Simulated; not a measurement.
## Stack of 1T-NiSeTe under TaGe2P4, shifted by a third of the diagonal in a perpendicular field

The cell holds 10 atoms: 1 Te, 1 Ni, 1 Se, 4 P, 2 Ge and 1 Ta. Cell: a = 3.585 Å, b = 3.585 Å, c = 33.383 Å, α = 90.0°, β = 90.0°, γ = 120.0°. Regions: layer 1: 1T-NiSeTe, 3 atoms (1 Te, 1 Ni and 1 Se); layer 2: TaGe2P4, 7 atoms (4 P, 2 Ge and 1 Ta). Vacuum lies along c.

```xyz
10
Lattice="3.5849 0.0000 0.0000 -1.7925 3.1046 0.0000 0.0000 0.0000 33.3832" Properties=species:S:1:pos:R:3
Te    1.7925    1.0349    9.0000
Ni    0.0000    0.0000   10.4529
Se    0.0000    2.0697   11.6596
P     0.0000    2.0697   14.7224
Ge    1.7925    1.0349   15.8056
P     1.7925    1.0349   18.1388
Ta    0.0000    2.0697   19.5473
P     1.7925    1.0349   20.9822
Ge    1.7925    1.0349   23.3109
P     0.0000    2.0697   24.3832
```

| Quantity | Value |
| --- | --- |
| method | plane-wave DFT, PBE-D3(BJ), built-in PAW (and 1 further level or step) |
| program | unnamed code |
| settings of one run | cutoff 420 eV, 18×18×1 k-mesh, smearing width 0.05 eV, 2 layers, stack of 1T-NiSeTe under TaGe2P4, shifted by a third of the diagonal, PAW set soft 2 |
| cost | 8 runs, 23 min in all on 4 threads of Arm Neoverse V1, shared host (the runs of this entry) |
| notes | The program’s warnings: xc potential rough in thin density. There is no gap over 0.03 eV, with or without the field. The first relaxation ran with spin and lost its moment, and the later runs have none; other magnetic states were not tried. Spin-orbit coupling is left out, which matters for the bands of elements this heavy. The outer anions sit over the metal atoms, one of several polytypes of such layers and not the lowest for every compound. |
| gap without field | none |
| work function, upper face | 5.49 eV |
| step between the vacuum levels | 1.20 eV |
| equivalent conductor thickness, atoms held | 17.9 Å |

The induced dipole equals that of a perfect conductor 17.88 Å thick, while the outer atoms lie 15.38 Å apart. The two faces differ: the vacuum level above lies 1.20 eV higher than the one below.

[Logs are printed without paths, hosts, clocks, repeated set-up lines and the standing remarks that a program may print on its own settings, such as how far it seeks lower states.]

[Hosts, paths, dates, database ids (printed as entryN), source tags and the programs' standing remarks are cut or masked in the printed files.]

[Maps of the electrostatic potential energy from the program leave out the sawtooth potential of an applied field or a dipole correction, so their vacuum need not be flat; planar profiles and work functions include it.]
